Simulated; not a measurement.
# Metal on semiconductor: SiC/Zr

Wanted: barrier heights, local density of states and T(E) for SiC/Zr. The semiconductor is SiC zinc blende(111), undoped, with its far face capped by hydrogen, and the metal is Zr hcp(0001), in direct contact. After relaxation the nearest pair at the metal is Zr–Si at 3.08 Å, at a slant. The common net has a side of 3.097 Å, which strains the semiconductor by +0.0 % and the metal by -4.1 %, against typed lattice constants near PBE's. The first steps treat the bulk crystals alone.

Main program and level: unnamed code; PBE DFT, plane waves, PAW files, in the first sound run; inputs show where later runs differ.

## 1. Set-up

The structure is cubic, space group F-43m (No. 216). The conventional cell has a = 4.380 Å, b = 4.380 Å, c = 4.380 Å, α = 90.00°, β = 90.00°, γ = 90.00°. Nearest to Si lie 4 C at 1.90 Å. Nearest to C lie 4 Si at 1.90 Å. Farther neighbours are not listed.

## 2. The strained electrode, 6 atoms, electrode SiC zinc blende(111)

The electrode is held to the junction's net and relaxed along the normal; its spacing is used for the ideal lead layers.

input.yaml

```yaml
crystal:
  lattice:
    - [3.097, 0.0, 0.0]
    - [-1.5485, 2.6820806755, 0.0]
    - [0.0, 0.0, 7.5866014998]
  atoms:
    - { symbol: Si, position: [0.0, 0.0, 0.0] }
    - { symbol: C, position: [0.0, 0.0, 0.25] }
    - { symbol: Si, position: [0.3333333333, 0.6666666667, 0.3333333333] }
    - { symbol: C, position: [0.3333333333, 0.6666666667, 0.5833333333] }
    - { symbol: Si, position: [0.6666666667, 0.3333333333, 0.6666666667] }
    - { symbol: C, position: [0.6666666667, 0.3333333333, 0.9166666667] }
kpoints:
  mp_grid: { grid: [12, 12, 4] }
scf:
  occupations: { method: fermi_dirac, width: 0.1 }
  max_iter: 150
hamiltonian:
  xc: pbe
relax:
  f_tol: 0.01
  max_steps: 40
  cell: { fix: [a, b, angles] }
```

Command:

```bash
dft run input.yaml --threads 8 --pin off --max-ram 16384MiB --backend cpu --events-out ev --progress --plain --runs-dir out
```

Numbers of over 12 decimals in the logs are rounded to 6 here.

The log of the run:

```text
Engine: dft, x86_64-unknown-linux-gnu
Pseudopotentials: kind: paw
Pseudopotential: Si, paw, valence charge 4, recommended cutoff 420 eV (normal), Si.paw
Pseudopotential: C, paw, valence charge 4, recommended cutoff 420 eV (normal), C.paw
Functional definition: PBE
  parameter kappa = 0.804
  parameter beta = 0.066725
  exchange = pbe_x(kappa = kappa, mu = beta*pi^2/3)
  correlation = pbe_c(beta = beta)
Crystal: 6 atoms, lattice volume = 63.017 Å³
Basis set: ecut = 420 eV, 1225 PW (Γ), exchange–correlation on 48×48×108 points (8 copies of the dense FFT grid, shifted against one another)
Bands: 18, of which v1, the nominal top of the filled ones, is band 12 counted from 1 (11 counted from 0)
Symmetry: 18 space group operations
Space group: R3m (ITA 160), of the structure as read, at distance tolerance 4.0e-5 Å
k-points: 69 of 576 (time reversal used)
Non-local potential: Si, projectors of the file, l = 0: 2, l = 1: 2, l = 2: 2
Non-local potential: C, projectors of the file, l = 0: 2, l = 1: 2, l = 2: 1
PAW form: soft (Blöchl's): semilocal exchange-correlation on the pseudo side does not see the compensation charge
PAW one-centre angular grid: Si, 110 points (default); XC on 64 Gauss nodes
PAW one-centre angular grid: C, 110 points (default); XC on 64 Gauss nodes
Initial density: superposition of atomic densities (neutral atoms: chi_scale 0, normalization atom), corrected by the library's trained network
Initial wavefunctions: pseudopotential atomic-orbital guess
Functional: x = pbe(κ = 0.804, μ = 0.219515), c = pbe(β = 0.066725)
SCF iter   1: F=—  HF=-2661.480582 eV  |F-HF|=—  |Δ(HF+E_count)|=         —  Δρ=2.38e-3  dr2=3.80e-3  ethr=1.77e-3  ⟨swp⟩=5.7  Hψ=7146  notcnv=0
preconditioner: auto → none  [insulator: Δε(μ)=1.348 eV  Ē_g=11.854 eV  σ=0.100 eV  W_gap=1.00  n_scr=4 (ndim 8)  ℏωp=22.9 eV  f_vac=0.000  D(μ)=0.00/eV (n_scr^D=0)  ε∞_Penn≈4.7]
SCF iter   2: F=—  HF=-2661.480515 eV  |F-HF|=—  |Δ(HF+E_count)|=   6.75e-5  Δρ=5.54e-4  dr2=5.85e-5  ethr=1.58e-5  ⟨swp⟩=2.3  Hψ=2589  notcnv=0
SCF iter   3: F=—  HF=-2661.480679 eV  |F-HF|=—  |Δ(HF+E_count)|=   1.64e-4  Δρ=2.58e-4  dr2=1.20e-5  ethr=2.44e-7  ⟨swp⟩=2.8  Hψ=1985  notcnv=0
iter 4 did not close the SCF: its close was put off for the readings that it lacked (scf_convergence_deferred on its scf_iter line)
SCF iter   4: F=-2661.480725 eV  HF=-2661.480725 eV  |F-HF|=1.88e-7  |Δ(HF+E_count)|=   4.61e-5  Δρ=1.36e-5  dr2=5.18e-8  ethr=5.01e-8  ⟨swp⟩=2.0  Hψ=1947  notcnv=0
iter 5 did not close the SCF: its close was put off for the readings that it lacked (scf_convergence_deferred on its scf_iter line)
SCF iter   5: F=-2661.480725 eV  HF=-2661.480725 eV  |F-HF|=7.38e-10  |Δ(HF+E_count)|=   2.12e-7  Δρ=1.49e-6  dr2=9.25e-10  ethr=2.16e-10  ⟨swp⟩=2.0  Hψ=1969  notcnv=0
SCF iter   6: F=-2661.480725 eV  HF=-2661.480725 eV  |F-HF|=2.96e-11  |Δ(HF+E_count)|=  8.69e-10  Δρ=2.41e-7  dr2=2.16e-11  ethr=3.85e-12  ⟨swp⟩=1.4  Hψ=3477  notcnv=0
SCF 1 converged in 6 iterations: F = -2661.480725 eV  dr2 = 2.16e-11
  greatest PAW one-centre occupation: 0.643 electrons in one spin orbital (limit 2), on the C atom at site 5 (counted from 0), in its partial waves of l = 0
relax step   1: F+E_penalty+E_count = -2661.48072521 eV  Δ(F+E_penalty+E_count) = +0.000e0 eV  max|allowed force component| = 6.018e-4 eV/Å  Δτ_max = 0.0000 Å  P = -0.028 GPa  Ω = 63.017 Å³  fix = [a, b, alpha, beta, gamma]  reactions: a -0.015, b -0.015 GPa  (6 SCF iters, dr2 threshold 1.00e-7 eV, accepted)
Crystal: 6 atoms, lattice volume = 63.013 Å³
Initial density: handed on by an earlier stage of this run
Initial wavefunctions: those handed on with the density
iter 1 solved again at ethr=1.37e-9 eV; its pass at ethr=3.10e-3 eV (dr2=3.29e-7 eV) is discarded
SCF iter   1: F=—  HF=-2661.480711 eV  |F-HF|=—  |Δ(HF+E_count)|=         —  Δρ=2.20e-5  dr2=3.34e-7  ethr=1.37e-9  ⟨swp⟩=2.6  Hψ=6855  notcnv=0
preconditioner: auto → none  [insulator: Δε(μ)=1.373 eV  Ē_g=11.864 eV  σ=0.100 eV  W_gap=1.00  n_scr=4 (ndim 8)  ℏωp=22.9 eV  f_vac=0.000  D(μ)=0.00/eV (n_scr^D=0)  ε∞_Penn≈4.7]
SCF iter   2: F=—  HF=-2661.480735 eV  |F-HF|=—  |Δ(HF+E_count)|=   2.39e-5  Δρ=5.92e-6  dr2=1.73e-8  ethr=1.37e-9  ⟨swp⟩=2.0  Hψ=2070  notcnv=0
iter 3 did not close the SCF: its close was put off for the readings that it lacked (scf_convergence_deferred on its scf_iter line)
SCF iter   3: F=-2661.480735 eV  HF=-2661.480735 eV  |F-HF|=8.82e-11  |Δ(HF+E_count)|=   4.45e-9  Δρ=1.91e-6  dr2=1.29e-9  ethr=7.19e-11  ⟨swp⟩=2.1  Hψ=2055  notcnv=0
iter 4 did not close the SCF: its close was put off for the readings that it lacked (scf_convergence_deferred on its scf_iter line)
SCF iter   4: F=-2661.480735 eV  HF=-2661.480735 eV  |F-HF|=1.64e-11  |Δ(HF+E_count)|=  1.27e-11  Δρ=3.09e-7  dr2=2.37e-11  ethr=5.40e-12  ⟨swp⟩=2.0  Hψ=2073  notcnv=0
iter 5 did not close the SCF: its close was put off for the readings that it lacked (scf_convergence_deferred on its scf_iter line)
SCF iter   5: F=-2661.480735 eV  HF=-2661.480735 eV  |F-HF|=1.36e-12  |Δ(HF+E_count)|=  1.91e-11  Δρ=2.93e-8  dr2=3.31e-13  ethr=1.00e-12  ⟨swp⟩=1.0  Hψ=1242  notcnv=0
iter 6 did not close the SCF: its close was put off for the readings that it lacked (scf_convergence_deferred on its scf_iter line)
SCF iter   6: F=-2661.480735 eV  HF=-2661.480735 eV  |F-HF|=0.00e0  |Δ(HF+E_count)|=    0.00e0  Δρ=5.77e-9  dr2=1.10e-14  ethr=1.00e-12  ⟨swp⟩=1.0  Hψ=1242  notcnv=0
SCF iter   7: F=-2661.480735 eV  HF=-2661.480735 eV  |F-HF|=0.00e0  |Δ(HF+E_count)|=  1.82e-12  Δρ=1.24e-9  dr2=7.68e-16  ethr=1.00e-12  ⟨swp⟩=1.0  Hψ=2760  notcnv=0
SCF 2 converged in 7 iterations: F = -2661.480735 eV  dr2 = 7.68e-16
relax step   2: F+E_penalty+E_count = -2661.48073472 eV  Δ(F+E_penalty+E_count) = -9.504e-6 eV  max|allowed force component| = 1.022e-3 eV/Å  Δτ_max = 0.0000 Å  P = -0.011 GPa  Ω = 63.013 Å³  energy of the carried Pulay correction = +8.637e-6 eV  fix = [a, b, alpha, beta, gamma]  reactions: a -0.010, b -0.010 GPa  (7 SCF iters, dr2 threshold 7.10e-9 eV, accepted)
Initial wavefunctions: pseudopotential atomic-orbital guess (no wavefunctions were taken with the density)
iter 1 solved again at ethr=7.88e-8 eV; its pass at ethr=3.10e-3 eV (dr2=1.89e-5 eV) is discarded
SCF iter   1: F=—  HF=-2661.480712 eV  |F-HF|=—  |Δ(HF+E_count)|=         —  Δρ=4.10e-6  dr2=4.73e-9  ethr=7.88e-8  ⟨swp⟩=3.0  Hψ=10492  notcnv=0
eigensolver tolerance schedule: the retry pair's looser diagonalisation over-reported the residual by 3995.03 of it (diagonalisation noise at 0.11 of the residual, at the tolerance the schedule requests for it); recorded, not acted on — ethr = c·dr2/N_el stays at c = 1.0e-1
SCF iter   2: F=—  HF=-2661.480735 eV  |F-HF|=—  |Δ(HF+E_count)|=   2.31e-5  Δρ=2.24e-6  dr2=1.79e-9  ethr=1.97e-11  ⟨swp⟩=3.0  Hψ=2814  notcnv=0
SCF iter   3: F=—  HF=-2661.480735 eV  |F-HF|=—  |Δ(HF+E_count)|=  2.13e-10  Δρ=1.44e-6  dr2=6.54e-10  ethr=7.45e-12  ⟨swp⟩=1.0  Hψ=1242  notcnv=0
SCF iter   4: F=—  HF=-2661.480735 eV  |F-HF|=—  |Δ(HF+E_count)|=  4.32e-11  Δρ=9.20e-7  dr2=2.45e-10  ethr=2.73e-12  ⟨swp⟩=1.0  Hψ=1242  notcnv=0
SCF iter   5: F=—  HF=-2661.480735 eV  |F-HF|=—  |Δ(HF+E_count)|=  2.73e-12  Δρ=7.00e-7  dr2=1.38e-10  ethr=1.02e-12  ⟨swp⟩=1.0  Hψ=1242  notcnv=0
SCF iter   6: F=—  HF=-2661.480735 eV  |F-HF|=—  |Δ(HF+E_count)|=  1.82e-12  Δρ=5.38e-7  dr2=8.15e-11  ethr=1.00e-12  ⟨swp⟩=1.0  Hψ=1242  notcnv=0
iter 7 did not close the SCF: its close was put off for the readings that it lacked (scf_convergence_deferred on its scf_iter line)
SCF iter   7: F=-2661.480735 eV  HF=-2661.480735 eV  |F-HF|=9.09e-13  |Δ(HF+E_count)|=  9.09e-13  Δρ=2.86e-7  dr2=2.32e-11  ethr=1.00e-12  ⟨swp⟩=1.0  Hψ=1242  notcnv=0
iter 8 did not close the SCF: its close was put off for the readings that it lacked (scf_convergence_deferred on its scf_iter line)
SCF iter   8: F=-2661.480735 eV  HF=-2661.480735 eV  |F-HF|=2.27e-12  |Δ(HF+E_count)|=  3.18e-12  Δρ=1.04e-7  dr2=3.07e-12  ethr=1.00e-12  ⟨swp⟩=1.0  Hψ=1242  notcnv=0
iter 9 did not close the SCF: its close was put off for the readings that it lacked (scf_convergence_deferred on its scf_iter line)
SCF iter   9: F=-2661.480735 eV  HF=-2661.480735 eV  |F-HF|=4.55e-13  |Δ(HF+E_count)|=  1.36e-12  Δρ=3.66e-8  dr2=3.66e-13  ethr=1.00e-12  ⟨swp⟩=1.0  Hψ=1242  notcnv=0
iter 10 did not close the SCF: its close was put off for the readings that it lacked (scf_convergence_deferred on its scf_iter line)
SCF iter  10: F=-2661.480735 eV  HF=-2661.480735 eV  |F-HF|=0.00e0  |Δ(HF+E_count)|=  4.55e-13  Δρ=3.76e-10  dr2=8.45e-17  ethr=1.00e-12  ⟨swp⟩=1.0  Hψ=1242  notcnv=0
SCF iter  11: F=-2661.480735 eV  HF=-2661.480735 eV  |F-HF|=0.00e0  |Δ(HF+E_count)|=  1.36e-12  Δρ=4.00e-10  dr2=8.15e-17  ethr=1.00e-12  ⟨swp⟩=1.0  Hψ=2766  notcnv=0
SCF 3 converged in 11 iterations: F = -2661.480735 eV  dr2 = 8.15e-17
relax step   3: F+E_penalty+E_count = -2661.48073472 eV  Δ(F+E_penalty+E_count) = +0.000e0 eV  max|allowed force component| = 1.022e-3 eV/Å  Δτ_max = 0.0000 Å  P = -0.012 GPa  Ω = 63.013 Å³  fix = [a, b, alpha, beta, gamma]  reactions: a -0.011, b -0.011 GPa  stress off target by 1.37e-2 GPa on what of the cell is left free  SCF on the basis re-selected at this cell (its energy is not comparable with the rows above)  (11 SCF iters)
basis re-selected at this cell: Δ(F+E_penalty+E_count) = +0.000e0 eV, ΔP = -0.000 GPa vs the last step (what re-selecting the basis moved, of the pressure what is left beyond the Pulay correction that the steps carried, after the strain that the cell walked since its last selection, with what the two solves' SCF thresholds leave and, on support functions, any second-order correction that the steps lacked; it is no measure of the basis error at this ecutwfc). This SCF's stress stands 1.37e-2 GPa from its target on what of the cell is left free (relax.cell.stress_tol is 5.00e-2 GPa) and its largest allowed force component is 1.02e-3 eV/Å (relax.f_tol is 1.00e-2 eV/Å): [rest of the remark cut]
SCF converged after 11 iterations
Free energy (F): -2661.480735 eV
Harris-Foulkes:  -2661.480735 eV  (|F-HF|=0.00e0)
Internal energy: -2661.480680 eV  (E = F + TS)
E sigma→0 (E₀):  -2661.480708 eV
Entropy (-TS):   -0.000054 eV (-0.009 meV/atom)
Fermi energy:    10.071551 eV
--- Per-component energies (eV) ---
  E_band       = 82.509951
  E_kinetic    = 404.742827
  E_local      = -315.956988  (includes V_loc(G=0)·N_el)
  E_nonlocal   = 154.990211
  E_hartree    = 96.611039
  E_xc         = -315.708293
  E_vxc        = -327.066085  (∫ρ·V_xc dr)
  E_paw        = -1836.062422  (= ΣΔE_a)
  E_vpaw       = -27.422126  (= ΣTr[D̂ρ^β])
  E_aug_tail   = 0.000034  (compensation charges beyond the density's cutoff)
  E_ewald      = -850.097088
  E_smearing   = -0.000054  (= −TS)
  E_closure    = 0.000000  (closes the sum)
  Σ components = -2661.480735   (vs F -2661.480735, Δ=0.00e0)
--- Forces (eV/Å), atoms counted from 1 ---
  atom   1  Si     0.00000000     0.00000000     0.00102226
  atom   2  C     -0.00000000    -0.00000000    -0.00102214
  atom   3  Si    -0.00000000     0.00000000     0.00102226
  atom   4  C     -0.00000000    -0.00000000    -0.00102214
  atom   5  Si    -0.00000000     0.00000000     0.00102226
  atom   6  C     -0.00000000    -0.00000000    -0.00102214
  max |Σ_I F_I| component: 3.53e-7 eV/Å
--- Stress (GPa, compression-positive) ---
       -0.010601       0.000000      -0.000000
       -0.000000      -0.010601      -0.000000
        0.000000      -0.000000      -0.013740
  P = ⅓ Tr σ = -0.0116 GPa (-0.116 kbar)
--- Relaxed structure (2 steps of the walk, 2 accepted, 1 SCFs on fresh bases) ---
  F+E_penalty+E_count = -2661.48073472 eV   max|allowed force component| = 1.022e-3 eV/Å   (the final SCF, on the basis selected at the relaxed cell)
  cell:  # Å, volume = 63.0125 Å³
    - [3.097000, 0, 0]
    - [-1.548500, 2.682081, 0]
    - [0, 0, 7.586017]
  atoms:
    - { symbol: Si, position: [0, 0, -3.873759206241502e-6] }
    - { symbol: C, position: [0, 0, 0.250004] }
    - { symbol: Si, position: [0.333333, 0.666667, 0.333329] }
    - { symbol: C, position: [0.333333, 0.666667, 0.583337] }
    - { symbol: Si, position: [0.666667, 0.333333, 0.666663] }
    - { symbol: C, position: [0.666667, 0.333333, 0.916671] }
```

Run time: 12 s. Hardware: 8 threads of Intel Xeon at 2.10GHz (Emerald Rapids), shared host; peak memory 0.53 GiB; 30 s of CPU time.

Little changed from the start: no atom moved by 0.005 Å and no cell edge by 0.1 %.

This step gave:

```yaml
free_energy: -2661.4807 eV
fermi_energy: 10.07 eV
pressure: -0.01165 GPa
```

## 3. The strained electrode, 2 atoms, electrode Zr hcp(0001)

System of this step: Zr. It takes space group P6_3/mmc (No. 194, hexagonal). The conventional cell has a = 3.097 Å, b = 3.097 Å, c = 5.319 Å, α = 90.00°, β = 90.00°, γ = 120.00°. Zr has 12 Zr at 3.10 to 3.20 Å nearest.

The electrode is held to the junction's net and relaxed along the normal; its spacing is used for the ideal lead layers.

input.yaml, the sections that differ from step 2:

```yaml
crystal:
  lattice:
    - [3.097, 0.0, 0.0]
    - [-1.5485, 2.6820806755, 0.0]
    - [0.0, 0.0, 5.3190176471]
  atoms:
    - { symbol: Zr, position: [0.0, 0.0, 0.0] }
    - { symbol: Zr, position: [0.3333333333, 0.6666666667, 0.5] }
kpoints:
  mp_grid: { grid: [12, 12, 6] }
# scf, hamiltonian, relax: as in step 2
```

The log of the run:

```text
[...]
Crystal: 2 atoms, lattice volume = 44.182 Å³
Basis set: ecut = 420 eV, 881 PW (Γ), exchange–correlation on 48×48×72 points (8 copies of the dense FFT grid, shifted against one another)
Bands: 16, of which v1, the nominal top of the filled ones, is band 12 counted from 1 (11 counted from 0)
Symmetry: 24 space group operations
[...]
k-points: 76 of 864
[...]
SCF iter   1: F=—  HF=-8367.625703 eV  |F-HF|=—  |Δ(HF+E_count)|=         —  Δρ=2.59e-3  dr2=1.09e-3  ethr=1.77e-3  ⟨swp⟩=4.8  Hψ=5168  notcnv=0
[...]
SCF iter   6: F=-8367.625460 eV  HF=-8367.625460 eV  |F-HF|=1.67e-9  |Δ(HF+E_count)|=   1.68e-9  Δρ=3.84e-6  dr2=3.70e-9  ethr=2.45e-10  ⟨swp⟩=2.0  Hψ=4055  notcnv=0
SCF 1 converged in 6 iterations: F = -8367.625460 eV  dr2 = 3.70e-9
[...]
relax step   1: F+E_penalty+E_count = -8367.62546027 eV  Δ(F+E_penalty+E_count) = +0.000e0 eV  max|allowed force component| = 4.626e-17 eV/Å  Δτ_max = 0.0000 Å  P = +5.428 GPa  Ω = 44.182 Å³  fix = [a, b, alpha, beta, gamma]  reactions: a +7.084, b +7.084 GPa  (6 SCF iters, dr2 threshold 1.00e-7 eV, accepted)
Crystal: 2 atoms, lattice volume = 45.075 Å³
Basis set: ecut = 420 eV, 895 PW (Γ), exchange–correlation on 48×48×72 points (8 copies of the dense FFT grid, shifted against one another)
[...]
SCF iter   5: F=-8367.628875 eV  HF=-8367.628875 eV  |F-HF|=9.46e-10  |Δ(HF+E_count)|=   2.92e-8  Δρ=2.54e-6  dr2=1.62e-9  ethr=2.51e-10  ⟨swp⟩=2.0  Hψ=3706  notcnv=0
SCF 2 converged in 5 iterations: F = -8367.628875 eV  dr2 = 1.62e-9
relax step   2: F+E_penalty+E_count = -8367.62887530 eV  Δ(F+E_penalty+E_count) = -3.415e-3 eV  max|allowed force component| = 7.517e-17 eV/Å  Δτ_max = 0.0000 Å  P = +3.225 GPa  Ω = 45.075 Å³  energy of the carried Pulay correction = -1.094e-4 eV  fix = [a, b, alpha, beta, gamma]  reactions: a +5.225, b +5.225 GPa  (5 SCF iters, dr2 threshold 2.00e-7 eV, accepted)
Crystal: 2 atoms, lattice volume = 44.836 Å³
[...]
SCF iter   4: F=-8367.629519 eV  HF=-8367.629519 eV  |F-HF|=3.60e-9  |Δ(HF+E_count)|=   3.89e-8  Δρ=5.79e-6  dr2=6.10e-9  ethr=8.33e-10  ⟨swp⟩=3.7  Hψ=3625  notcnv=0
SCF 3 converged in 4 iterations: F = -8367.629519 eV  dr2 = 6.10e-9
relax step   3: F+E_penalty+E_count = -8367.62951922 eV  Δ(F+E_penalty+E_count) = -6.439e-4 eV  max|allowed force component| = 7.401e-17 eV/Å  Δτ_max = 0.0000 Å  P = +3.792 GPa  Ω = 44.836 Å³  energy of the carried Pulay correction = -8.034e-5 eV  fix = [a, b, alpha, beta, gamma]  reactions: a +5.711, b +5.711 GPa  (4 SCF iters, dr2 threshold 2.00e-7 eV, accepted)
Basis set: ecut = 420 eV, 895 PW (Γ), exchange–correlation on 48×48×80 points (8 copies of the dense FFT grid, shifted against one another)
[...]
SCF iter   4: F=-8367.629605 eV  HF=-8367.629605 eV  |F-HF|=5.46e-12  |Δ(HF+E_count)|=  3.64e-11  Δρ=2.14e-7  dr2=1.05e-11  ethr=1.00e-12  ⟨swp⟩=5.0  Hψ=5390  notcnv=0
SCF 4 converged in 4 iterations: F = -8367.629605 eV  dr2 = 1.05e-11
relax step   4: F+E_penalty+E_count = -8367.62960457 eV  Δ(F+E_penalty+E_count) = -8.536e-5 eV  max|allowed force component| = 7.286e-17 eV/Å  Δτ_max = 0.0000 Å  P = +3.793 GPa  Ω = 44.836 Å³  fix = [a, b, alpha, beta, gamma]  reactions: a +5.711, b +5.711 GPa  stress off target by 4.44e-2 GPa on what of the cell is left free  SCF on the basis re-selected at this cell (its energy is not comparable with the rows above)  (4 SCF iters)
basis re-selected at this cell: Δ(F+E_penalty+E_count) = -8.536e-5 eV, ΔP = +0.001 GPa vs the last step (what re-selecting the basis moved, of the pressure what is left beyond the Pulay correction that the steps carried, after the strain that the cell walked since its last selection, with what the two solves' SCF thresholds leave and, on support functions, any second-order correction that the steps lacked; it is no measure of the basis error at this ecutwfc). The dense FFT grid was sized anew with the basis: this SCF ran on 24×24×40 points, the steps before it on 24×24×36, so part of this shift can come from that change (see relax.cell in the input reference). [rest of the remark cut]
SCF converged after 4 iterations
Free energy (F): -8367.629605 eV
[...]
Internal energy: -8367.549523 eV  (E = F + TS)
E sigma→0 (E₀):  -8367.589564 eV
Entropy (-TS):   -0.080081 eV (-40.041 meV/atom)
Fermi energy:    14.552753 eV
[...]
--- Stress (GPa, compression-positive) ---
        5.711425       0.000000      -0.000000
        0.000000       5.711425       0.000000
       -0.000000       0.000000      -0.044413
  P = ⅓ Tr σ = 3.7928 GPa (37.928 kbar)
--- Relaxed structure (3 steps of the walk, 3 accepted, 1 SCFs on fresh bases) ---
[...]
cell:  # Å, volume = 44.8362 Å³
    - [3.097000, 0, 0]
    - [-1.548500, 2.682081, 0]
    - [0, 0, 5.397792]
  atoms:
    - { symbol: Zr, position: [9.251858539620032e-18, -5.0885221963063406e-17, 0] }
    - { symbol: Zr, position: [0.333333, 0.666667, 0.500000] }
```

Run time: 5.1 s. Hardware: 8 threads; peak memory 0.43 GiB; 14 s of CPU time.

Step by step:

| step | energy less that of the first step (eV) | largest force component (eV/Å) | pressure (GPa) | volume (Å³) |
| --- | --- | --- | --- | --- |
| 1 | 0.0000 | 0.0000 | 5.43 | 44.18 |
| 2 | -0.0034 | 0.0000 | 3.23 | 45.08 |
| 3 | -0.0041 | 0.0000 | 3.79 | 44.84 |
| 4* | -0.0041 | 0.0000 | 3.79 | 44.84 |

Relaxation steps marked * repeat the geometry before them on a plane-wave basis chosen anew for their cell, so energy and pressure can jump there.

The run keeps the 24 symmetry operations that it works with, so distortions that break them were not tested.

| conventional cell, symmetrised | before | after | change |
| --- | --- | --- | --- |
| a (Å) | 3.097 | 3.097 | -0.0 % |
| b (Å) | 3.097 | 3.097 | -0.0 % |
| c (Å) | 5.319 | 5.398 | +1.5 % |
| volume (Å³/atom) | 22.09 | 22.42 | +1.5 % |

Final coordinates:

```
Zr
1.0
     3.09700    0.00000    0.00000
    -1.54850    2.68208    0.00000
     0.00000    0.00000    5.39779
Zr
2
Direct
  0.00000 0.00000 0.00000
  0.33333 0.66667 0.50000
```

This step gave:

- free energy: -8367.6296 eV
- Fermi energy: 14.55 eV
- pressure: 3.793 GPa

The cell grew by 1.5 % in volume.

(Continued in part 2 of 5.)

[Logs are printed without paths, hosts, clocks, repeated set-up lines and the standing remarks that a program may print on its own settings, such as how far it seeks lower states.]

[Hosts, paths, dates, database ids (printed as entryN), source tags and the programs' standing remarks are cut or masked in the printed files.]
